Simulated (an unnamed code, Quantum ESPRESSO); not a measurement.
# F-SiC-F chair, 1 layer against a metal electrode, part 2 of 4

Aim: potential against charge for F-SiC-F chair, 1 layer facing a metal electrode, and the capacitance that follows.

Quantum ESPRESSO 7.5; plane-wave DFT, PBE, GBRV ultrasoft pseudopotentials; geometry by the unnamed code with PAW datasets.

So far: Set-up; Relaxation with the unnamed code.

### 3. Ground state: charge -0.0247 e

ESM with bc3 puts vacuum below and a metal electrode at the cell's upper end, z = c/2, which holds the counter charge and sets the zero of potential. tot_charge counts missing electrons, so a negative value adds electrons. The energies and forces that the log prints for charged cells are not used here.

Level of this step: plane-wave DFT, PBE, GBRV ultrasoft pseudopotentials (Quantum ESPRESSO 7.5).

File q0.in:

```
&control
  prefix = 'q0'
  outdir = './out'
  pseudo_dir = './pseudo'
  calculation = 'scf'
  tprnfor = .true.
/
&system
  ibrav = 0
  nat = 4
  ntyp = 3
  ecutwfc = 40
  ecutrho = 200
  occupations = 'smearing'
  smearing = 'fd'
  degauss = 0.004
  assume_isolated = 'esm'
  esm_bc = 'bc3'
  tot_charge = -0.0247
/
&electrons
  conv_thr = 1e-08
  mixing_beta = 0.4
  electron_maxstep = 120
  mixing_mode = 'local-TF'
/
ATOMIC_SPECIES
  F   18.9984  f_pbe_v1.4.uspp.F.UPF
  C   12.0110  c_pbe_v1.2.uspp.F.UPF
  Si  28.0850  si_pbe_v1.uspp.F.UPF
CELL_PARAMETERS angstrom
  3.16838999292806 -0.00000000000000 0.00000000000000
  -1.58419499646403 2.74390622297210 -0.00000000000000
  0.00000000000000 -0.00000000000000 19.63333333330000
ATOMIC_POSITIONS crystal
  F   0.666666666667 0.333333333333 0.060959867315
  C   0.666666666667 0.333333333333 0.134027742183
  Si  0.333333333333 0.666666666667 0.163000227233
  F   0.333333333333 0.666666666667 0.244642849154
K_POINTS automatic
  24 24 1 0 0 0
```

Started as:

```sh
> OMP_NUM_THREADS=1 mpirun -n 2 pw.x -nk 2 -in q0.in > q0.out
```

The log of the run:

```text
Program PWSCF v.7.5 starts
[citation notice left out]

     Parallel version (MPI & OpenMP), running on       2 processor cores
     Number of MPI processes:                 2
     Threads/MPI process:                     1

     MPI processes distributed on     1 nodes
[...]
Current dimensions of program PWSCF are:
     Max number of different atomic species (ntypx) = 10
     Max number of k-points (npk) =  40000
     Max angular momentum in pseudopotentials (lmaxx) =  4
     Message from routine setup:
     using ibrav=0 with symmetry is DISCOURAGED, use correct ibrav instead

     K-points division:     npool     =       2
     Subspace diagonalization in iterative solution of the eigenvalue problem:
     a serial algorithm will be used

     G-vector sticks info
     --------------------
     sticks:   dense  smooth     PW     G-vecs:    dense   smooth      PW
     Sum         499     385    121                55229    39173    6767

     Using Slab Decomposition

     bravais-lattice index     =            0
     lattice parameter (alat)  =       5.9874  a.u.
     unit-cell volume          =    1151.8569 (a.u.)^3
     number of atoms/cell      =            4
     number of atomic types    =            3
     number of electrons       =        22.02
     number of Kohn-Sham states=           15
     kinetic-energy cutoff     =      40.0000  Ry
     charge density cutoff     =     200.0000  Ry
     scf convergence threshold =      1.0E-08
     mixing beta               =       0.4000
     number of iterations used =            8  local-TF  mixing
     Exchange-correlation= SLA  PW   PBE  PBE
                           (   1   4   3   4   0   0   0)

     Effective Screening Medium Method
     =================================
     Boundary Conditions: Vacuum-Slab-Metal
     total charge in unit cell        =  -0.0247
     grid points for fit at edges     =        4

     celldm(1)=   5.987389  celldm(2)=   0.000000  celldm(3)=   0.000000
     celldm(4)=   0.000000  celldm(5)=   0.000000  celldm(6)=   0.000000

     crystal axes: (cart. coord. in units of alat)
               a(1) = (   1.000000  -0.000000   0.000000 )
               a(2) = (  -0.500000   0.866025  -0.000000 )
               a(3) = (   0.000000  -0.000000   6.196628 )

     reciprocal axes: (cart. coord. in units 2 pi/alat)
               b(1) = (  1.000000  0.577350  0.000000 )
               b(2) = (  0.000000  1.154701  0.000000 )
               b(3) = (  0.000000  0.000000  0.161378 )

     PseudoPot. # 1 for F  read from file:
     ./pseudo/f_pbe_v1.4.uspp.F.UPF
     Pseudo is Ultrasoft, Zval =  7.0
     Generated by new atomic code, or converted to UPF format
     Using radial grid of  799 points,  4 beta functions with:
                l(1) =   0
                l(2) =   0
                l(3) =   1
                l(4) =   1
     Q(r) pseudized with  8 coefficients,  rinner =    0.950   0.950   0.950

     PseudoPot. # 2 for C  read from file:
     ./pseudo/c_pbe_v1.2.uspp.F.UPF
     Pseudo is Ultrasoft + core correction, Zval =  4.0
     Generated by new atomic code, or converted to UPF format
     Using radial grid of  721 points,  4 beta functions with:
                l(1) =   0
                l(2) =   0
                l(3) =   1
                l(4) =   1
     Q(r) pseudized with  8 coefficients,  rinner =    1.100   1.100   1.100

     PseudoPot. # 3 for Si read from file:
     ./pseudo/si_pbe_v1.uspp.F.UPF
     Pseudo is Ultrasoft + core correction, Zval =  4.0
     Generated by new atomic code, or converted to UPF format
     Using radial grid of  899 points,  6 beta functions with:
                l(1) =   0
                l(2) =   0
                l(3) =   1
                l(4) =   1
                l(5) =   2
                l(6) =   2
     Q(r) pseudized with  8 coefficients,  rinner =    0.900   0.900   0.900
                                                       0.900   0.900

     atomic species   valence    mass     pseudopotential
     F                 7.00    18.99840     F ( 1.00)
     C                 4.00    12.01100     C ( 1.00)
     Si                4.00    28.08500     Si( 1.00)

      6 Sym. Ops. (no inversion) found

   Cartesian axes

     site n.     atom                  positions (alat units)
         1        F      tau(   1) = (   0.5000000   0.2886751   0.3777456  )
         2        C      tau(   2) = (   0.5000000   0.2886751   0.8305200  )
         3        Si     tau(   3) = (  -0.0000000   0.5773503   1.0100517  )
         4        F      tau(   4) = (  -0.0000000   0.5773503   1.5159607  )

     number of k points=    61  Fermi-Dirac smearing, width (Ry)=  0.0040
                       cart. coord. in units 2pi/alat
        k(    1) = (   0.0000000   0.0000000   0.0000000), wk =   0.0034722
        k(    2) = (   0.0000000   0.0481125   0.0000000), wk =   0.0208333
        k(    3) = (   0.0000000   0.0962250   0.0000000), wk =   0.0208333
        k(    4) = (   0.0000000   0.1443376   0.0000000), wk =   0.0208333
        k(    5) = (   0.0000000   0.1924501   0.0000000), wk =   0.0208333
        k(    6) = (   0.0000000   0.2405626   0.0000000), wk =   0.0208333
        k(    7) = (   0.0000000   0.2886751   0.0000000), wk =   0.0208333
        k(    8) = (   0.0000000   0.3367877   0.0000000), wk =   0.0208333
        k(    9) = (   0.0000000   0.3849002   0.0000000), wk =   0.0208333
        k(   10) = (   0.0000000   0.4330127   0.0000000), wk =   0.0208333
[...]
k(   61) = (   0.3333333   0.5773503   0.0000000), wk =   0.0069444

     Dense  grid:    55229 G-vectors     FFT dimensions: (  27,  27, 180)

     Smooth grid:    39173 G-vectors     FFT dimensions: (  25,  25, 150)

     Initial potential from superposition of free atoms

     starting charge      21.9993, renormalised to      22.0247

     negative rho (up, down):  5.784E-04 0.000E+00
     Starting wfcs are   16 randomized atomic wfcs

     Self-consistent Calculation

     iteration #  1     ecut=    40.00 Ry     beta= 0.40
     Davidson diagonalization with overlap
     ethr =  1.00E-02,  avg # of iterations =  5.4

     negative rho (up, down):  5.372E-05 0.000E+00

     total energy              =    -118.29735691 Ry
     estimated scf accuracy    <       0.44422896 Ry

[...]
c_bands:  2 eigenvalues not converged
     c_bands:  1 eigenvalues not converged
     c_bands:  1 eigenvalues not converged
     c_bands:  1 eigenvalues not converged
     c_bands:  2 eigenvalues not converged
     c_bands:  3 eigenvalues not converged
     c_bands:  2 eigenvalues not converged
     c_bands:  1 eigenvalues not converged
     c_bands:  1 eigenvalues not converged
     c_bands:  1 eigenvalues not converged
     c_bands:  1 eigenvalues not converged
     c_bands:  1 eigenvalues not converged
     c_bands:  2 eigenvalues not converged
     c_bands:  1 eigenvalues not converged
     c_bands:  1 eigenvalues not converged
     c_bands:  1 eigenvalues not converged
     c_bands:  1 eigenvalues not converged
[...]
negative rho (up, down):  1.012E-04 0.000E+00

[...]
total energy              =    -118.39565328 Ry
     estimated scf accuracy    <       0.00009600 Ry

     iteration # 11     ecut=    40.00 Ry     beta= 0.40
[...]
c_bands:  2 eigenvalues not converged
     c_bands:  1 eigenvalues not converged
     c_bands:  1 eigenvalues not converged
     c_bands:  1 eigenvalues not converged
     c_bands:  1 eigenvalues not converged
     c_bands:  1 eigenvalues not converged
     c_bands:  1 eigenvalues not converged
     c_bands:  2 eigenvalues not converged
     c_bands:  2 eigenvalues not converged
     c_bands:  2 eigenvalues not converged
     c_bands:  1 eigenvalues not converged
     c_bands:  1 eigenvalues not converged
     c_bands:  1 eigenvalues not converged
     c_bands:  1 eigenvalues not converged
[...]
negative rho (up, down):  9.302E-05 0.000E+00

[...]
total energy              =    -118.39578899 Ry
     estimated scf accuracy    <       0.00014036 Ry

     iteration # 12     ecut=    40.00 Ry     beta= 0.40
[...]
c_bands:  1 eigenvalues not converged
     c_bands:  1 eigenvalues not converged
     c_bands:  2 eigenvalues not converged
     c_bands:  2 eigenvalues not converged
[...]
negative rho (up, down):  1.323E-04 0.000E+00

[...]
total energy              =    -118.39583072 Ry
     estimated scf accuracy    <       0.00003249 Ry

     iteration # 13     ecut=    40.00 Ry     beta= 0.40
[...]
c_bands:  1 eigenvalues not converged
[...]
negative rho (up, down):  1.578E-04 0.000E+00

[...]
total energy              =    -118.39585228 Ry
     estimated scf accuracy    <       0.00011741 Ry

     iteration # 14     ecut=    40.00 Ry     beta= 0.40
[...]
negative rho (up, down):  2.499E-04 0.000E+00

[...]
total energy              =    -118.39585086 Ry
     estimated scf accuracy    <       0.00006095 Ry

[...]
iteration # 17     ecut=    40.00 Ry     beta= 0.40
[...]
c_bands:  1 eigenvalues not converged
[...]
negative rho (up, down):  5.053E-04 0.000E+00

[...]
total energy              =    -118.39588659 Ry
     estimated scf accuracy    <       0.00000235 Ry

     iteration # 18     ecut=    40.00 Ry     beta= 0.40
[...]
c_bands:  1 eigenvalues not converged
[...]
negative rho (up, down):  5.798E-04 0.000E+00

[...]
total energy              =    -118.39587472 Ry
     estimated scf accuracy    <       0.00000216 Ry

     iteration # 19     ecut=    40.00 Ry     beta= 0.40
[...]
negative rho (up, down):  6.219E-04 0.000E+00

[...]
total energy              =    -118.39588151 Ry
     estimated scf accuracy    <       0.00000094 Ry

     iteration # 20     ecut=    40.00 Ry     beta= 0.40
[...]
negative rho (up, down):  5.932E-04 0.000E+00

[...]
total energy              =    -118.39586258 Ry
     estimated scf accuracy    <       0.00000012 Ry

     iteration # 21     ecut=    40.00 Ry     beta= 0.40
[...]
c_bands:  1 eigenvalues not converged
     c_bands:  1 eigenvalues not converged
     c_bands:  1 eigenvalues not converged
[...]
negative rho (up, down):  5.870E-04 0.000E+00

[...]
total energy              =    -118.39586018 Ry
     estimated scf accuracy    <       0.00000009 Ry

     iteration # 22     ecut=    40.00 Ry     beta= 0.40
[...]
negative rho (up, down):  5.918E-04 0.000E+00

[...]
total energy              =    -118.39585880 Ry
     estimated scf accuracy    <       0.00000002 Ry

     iteration # 23     ecut=    40.00 Ry     beta= 0.40
[...]
negative rho (up, down):  5.946E-04 0.000E+00

[...]
total energy              =    -118.39585768 Ry
     estimated scf accuracy    <       0.00000001 Ry

     iteration # 24     ecut=    40.00 Ry     beta= 0.40
[...]
negative rho (up, down):  5.979E-04 0.000E+00

[...]
End of self-consistent calculation

          k = 0.0000 0.0000 0.0000 (  4851 PWs)   bands (ev):

   -29.3380 -29.1671 -17.9752 -12.5118 -10.6042  -9.4664  -9.4664  -9.1674
    -9.1674  -5.0259  -5.0259  -3.1156   0.3541   1.1899   2.2679

          k = 0.0000 0.0481 0.0000 (  4859 PWs)   bands (ev):

   -29.3349 -29.1645 -17.9537 -12.5081 -10.6108  -9.5097  -9.4783  -9.1797
    -9.1701  -5.1350  -5.0513  -3.0444   0.4104   1.2247   2.2053

          k = 0.0000 0.0962 0.0000 (  4857 PWs)   bands (ev):

   -29.3258 -29.1569 -17.8896 -12.4977 -10.6311  -9.6369  -9.5125  -9.2138
    -9.1784  -5.4195  -5.1229  -2.8623   0.5608   1.3244   2.0619

          k = 0.0000 0.1443 0.0000 (  4887 PWs)   bands (ev):

   -29.3113 -29.1448 -17.7835 -12.4830 -10.6666  -9.8386  -9.5658  -9.2645
    -9.1924  -5.8027  -5.2294  -2.6201   0.7484   1.3970   2.0209

          k = 0.0000 0.1925 0.0000 (  4891 PWs)   bands (ev):

   -29.2925 -29.1290 -17.6368 -12.4688 -10.7207 -10.0968  -9.6337  -9.3255
    -9.2119  -6.2243  -5.3563  -2.3512   0.8450   1.4275   2.2111

          k = 0.0000 0.2406 0.0000 (  4891 PWs)   bands (ev):

   -29.2704 -29.1104 -17.4513 -12.4633 -10.8054 -10.3793  -9.7110  -9.3907
    -9.2356  -6.6436  -5.4902  -2.0789   0.7327   1.6364   2.5320

[...]
the Fermi energy is    -2.9909 ev

!    total energy              =    -118.39585493 Ry
     estimated scf accuracy    <          1.3E-09 Ry
     smearing contrib. (-TS)   =      -0.00012668 Ry
     internal energy E=F+TS    =    -118.39572825 Ry

     The total energy is F=E-TS. E is the sum of the following terms:
     one-electron contribution =   -4487.21683162 Ry
     hartree contribution      =    2248.54080671 Ry
     xc contribution           =     -26.67702326 Ry
     ewald contribution        =    2146.95731993 Ry

     convergence has been achieved in  24 iterations

     negative rho (up, down):  5.979E-04 0.000E+00

     Forces acting on atoms (cartesian axes, Ry/au):

     atom    1 type  1   force =     0.00000000    0.00000000   -0.00683408
     atom    2 type  2   force =     0.00000000    0.00000000    0.01189559
     atom    3 type  3   force =     0.00000000    0.00000000   -0.01887441
     atom    4 type  1   force =     0.00000000    0.00000000    0.01403392

     Total force =     0.027229     Total SCF correction =     0.000074

[...]
=------------------------------------------------------------------------------=
   JOB DONE.
=------------------------------------------------------------------------------=
[...]
```

Read from the output:

```
Fermi energy                                                   : -2.991 eV
vacuum line at the lower end of the cell, over the Fermi level : 5.572 eV
slope of the potential above                                   : -0.5135 eV/Å
vacuum line at the upper end of the cell, over the Fermi level : 2.991 eV
```

Electrostatic potential energy of an electron; zero at the Fermi level. Table of potential energy, planar mean by z:

```
z (Å)  potential energy, planar mean (eV)
 -9.5                                5.57
 -9.0                                5.57
 -8.5                                5.57
 -8.0                                5.57
 -7.5                                5.57
 -7.0                                5.57
 -6.5                                5.57
 -6.0                                5.57
 -5.5                                5.57
 -5.0                                5.57
 -4.5                                5.57
 -4.0                                5.57
 -3.5                                5.57
 -3.0                                5.57
 -2.5                                5.57
 -2.0                                5.57
 -1.5                                5.57
 -1.0                                5.57
 -0.5                                5.56
  0.0                                5.45
  0.5                                4.53
  1.0                               -2.03
  1.5                               -2.51
  2.0                               -2.10
  2.5                               -12.7
  3.0                               -16.7
  3.5                               -11.9
  4.0                               -3.07
  4.5                               -2.93
  5.0                               -2.60
  5.5                                4.04
  6.0                                4.81
  6.5                                4.68
  7.0                                4.44
  7.5                                4.18
  8.0                                3.92
  8.5                                3.67
  9.0                                3.41
  9.5                                3.15
```

The run needed 24 iterations to bring the estimated error under 1e-08 Ry.

Inside the slab this potential holds the local part of the pseudopotentials, which can be repulsive at the nuclei; only its value in the vacuum has a meaning of its own.

Gauss's law asks for a slope of 180.95 q/A = -0.514 eV/Å in the gap; the run gives -0.513.

### 4. Self-consistent run: charge -0.0124 e

The charge is stepped; where the run before has converged, its density is the start.

q1.in is the input of step 3 with these lines changed:

```diff
@@ -1,3 +1,3 @@
 &control
-  prefix = 'q0'
+  prefix = 'q1'
   outdir = './out'
@@ -18,3 +18,3 @@
   esm_bc = 'bc3'
-  tot_charge = -0.0247
+  tot_charge = -0.0124
 /
@@ -25,2 +25,3 @@
   mixing_mode = 'local-TF'
+  startingpot = 'file'
 /
```

Started as:

```sh
> cp -r out/q0.save out/q1.save
> OMP_NUM_THREADS=1 mpirun -n 2 pw.x -nk 2 -in q1.in > q1.out
```

The log of the run:

```text
[banner, memory and clock lines left out]
Program PWSCF v.7.5 starts
[...]
Message from routine setup:
[...]
number of electrons       =        22.01
     number of Kohn-Sham states=           15
     kinetic-energy cutoff     =      40.0000  Ry
     charge density cutoff     =     200.0000  Ry
[...]
number of k points=    61  Fermi-Dirac smearing, width (Ry)=  0.0040
[...]
Dense  grid:    55229 G-vectors     FFT dimensions: (  27,  27, 180)
[...]
The initial density is read from file :
[...]
negative rho (up, down):  5.975E-04 0.000E+00
     Starting wfcs are   16 randomized atomic wfcs
[...]
negative rho (up, down):  5.628E-04 0.000E+00
[...]
estimated scf accuracy    <       0.00091387 Ry
[...]
negative rho (up, down):  5.231E-04 0.000E+00
[...]
estimated scf accuracy    <       0.00054717 Ry
[...]
negative rho (up, down):  5.870E-04 0.000E+00
[...]
estimated scf accuracy    <       0.00017302 Ry
[...]
negative rho (up, down):  5.709E-04 0.000E+00
[...]
estimated scf accuracy    <       0.00003918 Ry
[...]
negative rho (up, down):  5.201E-04 0.000E+00
[...]
estimated scf accuracy    <       0.00002185 Ry
[...]
negative rho (up, down):  5.134E-04 0.000E+00
[...]
estimated scf accuracy    <       0.00000832 Ry
[...]
negative rho (up, down):  5.040E-04 0.000E+00
[...]
estimated scf accuracy    <       0.00000280 Ry
[...]
negative rho (up, down):  5.093E-04 0.000E+00
[...]
estimated scf accuracy    <       0.00000099 Ry
[...]
negative rho (up, down):  5.145E-04 0.000E+00
[...]
estimated scf accuracy    <       0.00000035 Ry
[...]
negative rho (up, down):  5.375E-04 0.000E+00
[...]
estimated scf accuracy    <       0.00000032 Ry
[...]
negative rho (up, down):  5.590E-04 0.000E+00
[...]
estimated scf accuracy    <       0.00000017 Ry
[...]
negative rho (up, down):  5.749E-04 0.000E+00
[...]
estimated scf accuracy    <       0.00000011 Ry
[...]
negative rho (up, down):  5.882E-04 0.000E+00
[...]
estimated scf accuracy    <       0.00000006 Ry
[...]
negative rho (up, down):  5.978E-04 0.000E+00
[...]
estimated scf accuracy    <       0.00000002 Ry
[...]
negative rho (up, down):  5.982E-04 0.000E+00
[...]
estimated scf accuracy    <       0.00000001 Ry
[...]
negative rho (up, down):  6.067E-04 0.000E+00
[...]
the Fermi energy is    -4.3574 ev
!    total energy              =    -118.39253399 Ry
     estimated scf accuracy    <          4.5E-09 Ry
     smearing contrib. (-TS)   =      -0.00009361 Ry
     internal energy E=F+TS    =    -118.39244038 Ry
[...]
one-electron contribution =   -4485.16303984 Ry
     hartree contribution      =    2246.48272190 Ry
     xc contribution           =     -26.66944236 Ry
     ewald contribution        =    2146.95731993 Ry
     convergence has been achieved in  16 iterations
     negative rho (up, down):  6.067E-04 0.000E+00
[...]
Total force =     0.019509     Total SCF correction =     0.000330
[...]
```

Hardware: 2 MPI ranks.

Read from the output:

- Fermi energy: -4.357 eV
- vacuum line at the lower end of the cell, over the Fermi level: 5.601 eV
- slope of the potential above: -0.2578 eV/Å
- vacuum line at the upper end of the cell, over the Fermi level: 4.357 eV

The electrode's potential over the Fermi level goes from 2.991 to 4.357 eV, the far face's from 5.572 to 5.601 eV.

[end of part 2 of 4]

[Logs are printed without paths, hosts, clocks, repeated set-up lines and the standing remarks that a program may print on its own settings, such as how far it seeks lower states.]

[Hosts, paths, dates, database ids (printed as entryN), source tags and the programs' standing remarks are cut or masked in the printed files.]

[Maps of the electrostatic potential energy from the unnamed code leave out the sawtooth potential of an applied field or a dipole correction, so their vacuum need not be flat; planar profiles and work functions include it.]
